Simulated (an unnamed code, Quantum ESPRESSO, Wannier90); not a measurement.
# Ballistic channels from Wannier functions: zigzag Os chain, bond 2.28 Å, width 1.2 Å, part 2 of 5

How many channels does the wire offer, and does a small Wannier basis get them right? The wire: zigzag Os chain, bond 2.28 Å, width 1.2 Å.

Quantum ESPRESSO 7.5 and Wannier90 3.1.0; plane-wave DFT, LDA, GBRV ultrasoft pseudopotentials; cross-check by the unnamed code with PAW datasets.

So far. Step 2 (SCF with pw.x): The run needed 11 iterations to bring the estimated error under 1e-07 Ry; the largest force on any atom, held or free, is 1.49 eV/Å.

## Step 4: Neighbour list from wannier90 -pp

Level of this step: maximally localised Wannier functions and ballistic conductance; plane-wave DFT, LDA, GBRV ultrasoft pseudopotentials (Wannier90).

The .win file sets projections and windows: states in the frozen window are kept exactly, the outer window gives room to disentangle.

Contents of wan.win:

```
num_wann = 18
num_bands = 40
num_iter = 200
num_print_cycles = 20
conv_tol = 1e-8
conv_window = 5
guiding_centres = true
dis_num_iter = 1500
dis_conv_tol = 1e-8
dis_win_min = -12.6249
dis_win_max = 7.3751
dis_froz_max = -0.1249
search_shells = 120
fermi_energy = -1.6249

transport = true
transport_mode = bulk
one_dim_axis = z
dist_cutoff = 19.29
dist_cutoff_mode = one_dim
tran_win_min = -4.0
tran_win_max = 2.0
tran_energy_step = 0.02

bands_plot = true
bands_num_points = 96
begin kpoint_path
G 0.0 0.0 0.0 Z 0.0 0.0 0.5
end kpoint_path

begin projections
Os:s;p;d
end projections

begin unit_cell_cart
ang
  9.0000000000 0.0000000000 0.0000000000
  0.0000000000 8.0000000000 0.0000000000
  0.0000000000 0.0000000000 3.8773186611
end unit_cell_cart

begin atoms_frac
  Os -0.0666666667 0.0000000000 0.0000000000
  Os 0.0666666667 0.0000000000 0.5000000000
end atoms_frac

mp_grid = 1 1 10
begin kpoints
  0.0 0.0 0.0000000000
  0.0 0.0 0.1000000000
  0.0 0.0 0.2000000000
  0.0 0.0 0.3000000000
  0.0 0.0 0.4000000000
  0.0 0.0 0.5000000000
  0.0 0.0 0.6000000000
  0.0 0.0 0.7000000000
  0.0 0.0 0.8000000000
  0.0 0.0 0.9000000000
end kpoints
```

The run is started by

```console
$ OMP_NUM_THREADS=1 wannier90.x -pp wan > wan.pp.log
```

Log:

```text
+---------------------------------------------------+
             |                                                   |
             |                   WANNIER90                       |
             |                                                   |
             +---------------------------------------------------+
             |                                                   |
             |        Welcome to the Maximally-Localized         |
             |        Generalized Wannier Functions code         |
             |                             |
             |                                                   |
             |                                                   |
             |  Wannier90 Developer Group:                       |
             |    Giovanni Pizzi    (EPFL)                       |
             |    Valerio Vitale    (Cambridge)                  |
             |    David Vanderbilt  (Rutgers University)         |
             |    Nicola Marzari    (EPFL)                       |
             |    Ivo Souza         (Universidad del Pais Vasco) |
             |    Arash A. Mostofi  (Imperial College London)    |
             |    Jonathan R. Yates (University of Oxford)       |
             |                                                   |
             |  For the full list of Wannier90 3.x authors,      |
             |  please check the code documentation and the      |
             |  README on the GitHub page of the code            |
             |                                                   |
             |                                                   |
             |  Please cite                                      |
             |                                                   |
             |  [ref] "Wannier90 as a community code:            |
             |        new features and applications",            |
             |        G. Pizzi et al., J. Phys. Cond. Matt. 32,  |
             |        165902 (2020).                             |
             |            |
             |                                                   |
             |  in any publications arising from the use of      |
             |  this code. For the method please cite            |
             |                                                   |
             |  [ref] "Maximally Localized Generalised Wannier   |
             |         Functions for Composite Energy Bands"     |
             |         N. Marzari and D. Vanderbilt              |
             |         Phys. Rev. B 56 12847 (1997)              |
             |                                                   |
             |  [ref] "Maximally Localized Wannier Functions     |
             |         for Entangled Energy Bands"               |
             |         I. Souza, N. Marzari and D. Vanderbilt    |
             |         Phys. Rev. B 65 035109 (2001)             |
             |                                                   |
             |                                                   |
             | Copyright (c) 1996-2020                           |
             |        The Wannier90 Developer Group and          |
             |        individual contributors                    |
             |                                                   |
             |      Release: 3.1.0        5th March    2020      |
             |                                                   |
             | This program is free software; you can            |
             | redistribute it and/or modify it under the terms  |
             | of the GNU General Public License as published by |
             | the Free Software Foundation; either version 2 of |
             | the License, or (at your option) any later version|
             |                                                   |
             | This program is distributed in the hope that it   |
             | will be useful, but WITHOUT ANY WARRANTY; without |
             | even the implied warranty of MERCHANTABILITY or   |
             | FITNESS FOR A PARTICULAR PURPOSE. See the GNU     |
             | General Public License for more details.          |
             |                                                   |
             | You should have received a copy of the GNU General|
             | Public License along with this program; if not,   |
             | write to the Free Software Foundation, Inc.,      |
             | 675 Mass Ave, Cambridge, MA 02139, USA.           |
             |                                                   |
             +---------------------------------------------------+
[date or host left out]
             +---------------------------------------------------+

 ******************************************************************************
 * -> Using CODATA 2006 constant values                                       *
 *    (                      *
 * -> Using Bohr value from CODATA                                            *
 ******************************************************************************

 Running in serial (with parallel executable)

                                    ------
                                    SYSTEM
                                    ------

                              Lattice Vectors (Ang)
                    a_1     9.000000   0.000000   0.000000
                    a_2     0.000000   8.000000   0.000000
                    a_3     0.000000   0.000000   3.877319

                   Unit Cell Volume:     279.16694  (Ang^3)

                        Reciprocal-Space Vectors (Ang^-1)
                    b_1     0.698132   0.000000   0.000000
                    b_2     0.000000   0.785398   0.000000
                    b_3     0.000000   0.000000   1.620498

 *----------------------------------------------------------------------------*
 |   Site       Fractional Coordinate          Cartesian Coordinate (Ang)     |
 +----------------------------------------------------------------------------+
 | Os   1  -0.06667   0.00000   0.00000   |   -0.60000   0.00000   0.00000    |
 | Os   2   0.06667   0.00000   0.50000   |    0.60000   0.00000   1.93866    |
 *----------------------------------------------------------------------------*
                                ------------
                                K-POINT GRID
                                ------------

             Grid size =  1 x  1 x 10      Total points =   10

 *---------------------------------- MAIN ------------------------------------*
 |  Number of Wannier Functions               :                18             |
[...]
|  Iterations before starting guiding centres:                 0             |
 |  Iterations between using guiding centres  :                 1             |
 *----------------------------------------------------------------------------*
 *------------------------------- DISENTANGLE --------------------------------*
 |  Using band disentanglement                :                 T             |
 |  Total number of iterations                :              1500             |
 |  Mixing ratio                              :             0.500             |
 |  Convergence tolerence                     :         1.000E-08             |
 |  Convergence window                        :                 3             |
 *----------------------------------------------------------------------------*
 *-------------------------------- PLOTTING ----------------------------------*
 |  Plotting interpolated bandstructure       :                 T             |
 |   Number of K-path sections                :                 1             |
 |   Divisions along first K-path section     :                96             |
 |   Output format                            :           gnuplot             |
 |   Output mode                              :               s-k             |
 *----------------------------------------------------------------------------*
 |   K-space path sections:                                                   |
 |    From: G       0.000  0.000  0.000     To: Z       0.000  0.000  0.500   |
 *----------------------------------------------------------------------------*
 *------------------------------- TRANSPORT ----------------------------------*
 |  Transport mode                            :              bulk             |
 |   Hamiltonian from external files          :                 F             |
 |   System extended in                       :                 z             |
 |   Centre of the unit cell to which WF are translated (fract. coords):      |
 |                                       0.000000,    0.000000,    0.000000   |
 |  Fermi energy (eV)                         :            -1.625             |
 *----------------------------------------------------------------------------*

 *---------------------------------- K-MESH ----------------------------------*
 +----------------------------------------------------------------------------+
 |                    Distance to Nearest-Neighbour Shells                    |
 |                    ------------------------------------                    |
 |          Shell             Distance (Ang^-1)          Multiplicity         |
 |          -----             -----------------          ------------         |
 |             1                   0.162050                      2            |
 |             2                   0.324100                      2            |
 |             3                   0.486149                      2            |
 |             4                   0.648199                      2            |
 |             5                   0.698132                      2            |
 |             6                   0.716692                      4            |
 |             7                   0.769694                      4            |
 |             8                   0.785398                      2            |
 |             9                   0.801942                      4            |
 |            10                   0.810249                      2            |
 |            11                   0.849642                      4            |
 |            12                   0.850723                      4            |
 |            13                   0.923684                      4            |
 |            14                   0.952654                      4            |
 |            15                   0.972299                      2            |
 |            16                   1.018338                      4            |
[...]
|           113                   2.268697                      2            |
 |           114                   2.278687                      8            |
 |           115                   2.289035                      8            |
 |           116                   2.309081                      4            |
 |           117                   2.315668                      8            |
 |           118                   2.328842                      8            |
 |           119                   2.354188                      8            |
 |           120                   2.356194                      2            |
 +----------------------------------------------------------------------------+
 | The b-vectors are chosen automatically                                     |
 | SVD found small singular value, Rejecting this shell and trying the next   |
 | SVD found small singular value, Rejecting this shell and trying the next   |
 | The following shells are used:   1,  5,  8                                 |
 +----------------------------------------------------------------------------+
 |                        Shell   # Nearest-Neighbours                        |
 |                        -----   --------------------                        |
 |                          1               2                                 |
 |                          5               2                                 |
 |                          8               2                                 |
 +----------------------------------------------------------------------------+
 | Completeness relation is fully satisfied [Eq. (B1), PRB 56, 12847 (1997)]  |
 +----------------------------------------------------------------------------+
 |                  b_k Vectors (Ang^-1) and Weights (Ang^2)                  |
 |                  ----------------------------------------                  |
 |            No.         b_k(x)      b_k(y)      b_k(z)        w_b           |
 |            ---        --------------------------------     --------        |
 |             1         0.000000    0.000000    0.162050    19.040277        |
 |             2         0.000000    0.000000   -0.162050    19.040277        |
 |             3         0.698132    0.000000    0.000000     1.025877        |
 |             4        -0.698132    0.000000    0.000000     1.025877        |
 |             5         0.000000    0.785398    0.000000     0.810569        |
 |             6         0.000000   -0.785398    0.000000     0.810569        |
 +----------------------------------------------------------------------------+
 |                           b_k Directions (Ang^-1)                          |
 |                           -----------------------                          |
 |            No.           x           y           z                         |
 |            ---        --------------------------------                     |
 |             1         0.000000    0.000000    0.162050                     |
 |             2         0.698132    0.000000    0.000000                     |
 |             3         0.000000    0.785398    0.000000                     |
 +----------------------------------------------------------------------------+

 *============================================================================*

 Starting a new Wannier90 calculation ...

 Exiting... wan.nnkp written.
```

## Step 5: Overlaps and projections

pw2wannier90.x computes the overlaps between neighbouring k-points and the projections.

Contents of wan.p2w.in:

```
&inputpp
  prefix = 'nscf'
  outdir = './out'
  seedname = 'wan'
  write_mmn = .true.
  write_amn = .true.
  write_unk = .false.
/
```

The run is started by

```console
$ OMP_NUM_THREADS=1 mpirun -n 2 pw2wannier90.x -in wan.p2w.in > wan.p2w.out
```

Log:

```text
[banner, memory and clock lines left out]
Program PW2WANNIER v.7.5 starts

          URL

     Reading nscf_save data

     ./out/nscf.save/

     IMPORTANT: XC functional enforced from input :
     Exchange-correlation= PZ
                           (   1   1   0   0   0   0   0)
     Any further DFT definition will be discarded
     Please, verify this is what you really want

     Check: negative core charge=   -0.000002

     negative rho (up, down):  3.301E-01 0.000E+00
     Reading collected, re-writing distributed wavefunctions

      Spin CASE ( default = unpolarized )

  Wannier mode is: standalone

  -----------------
  *** Reading nnkp
  -----------------

  Checking info from wannier.nnkp file

  - Real lattice is ok
  - Reciprocal lattice is ok
  - K-points are ok
  - Number of wannier functions is ok ( 18)
  - All guiding functions are given

  Projections:
   -0.066670    0.000000    0.000000  0  1  1    1.000000
   -0.066670    0.000000    0.000000  1  1  1    1.000000
   -0.066670    0.000000    0.000000  1  2  1    1.000000
   -0.066670    0.000000    0.000000  1  3  1    1.000000
   -0.066670    0.000000    0.000000  2  1  1    1.000000
   -0.066670    0.000000    0.000000  2  2  1    1.000000
   -0.066670    0.000000    0.000000  2  3  1    1.000000
   -0.066670    0.000000    0.000000  2  4  1    1.000000
   -0.066670    0.000000    0.000000  2  5  1    1.000000
    0.066670    0.000000    0.215407  0  1  1    1.000000
    0.066670    0.000000    0.215407  1  1  1    1.000000
    0.066670    0.000000    0.215407  1  2  1    1.000000
    0.066670    0.000000    0.215407  1  3  1    1.000000
    0.066670    0.000000    0.215407  2  1  1    1.000000
    0.066670    0.000000    0.215407  2  2  1    1.000000
    0.066670    0.000000    0.215407  2  3  1    1.000000
    0.066670    0.000000    0.215407  2  4  1    1.000000
    0.066670    0.000000    0.215407  2  5  1    1.000000

  Reading data about k-point neighbours

  All neighbours are found

  Opening pp-files

  *** Compute  A projections

  Number of local k points =       10
       1       2       3       4       5       6       7       8       9      10
  AMN calculated

  ---------------
  *** Compute  M
  ---------------

  Number of local k points =       10
       1       2       3       4       5       6       7       8       9      10
  MMN calculated

  *** Orbital terms are not computed

  *** SHC terms are not computed

  ----------------
  *** Write bands
  ----------------

  *** Plot info is not printed

  *** Parity info is not printed

  ------------
  *** Stop pp
  ------------

     Internal routines:
```

(Continued in part 3 of 5.)

[Logs are printed without paths, hosts, clocks, repeated set-up lines and the standing remarks that a program may print on its own settings, such as how far it seeks lower states.]

[Hosts, paths, dates, database ids (printed as entryN), source tags and the programs' standing remarks are cut or masked in the printed files.]

[Maps of the electrostatic potential energy from the unnamed code leave out the sawtooth potential of an applied field or a dipole correction, so their vacuum need not be flat; planar profiles and work functions include it.]
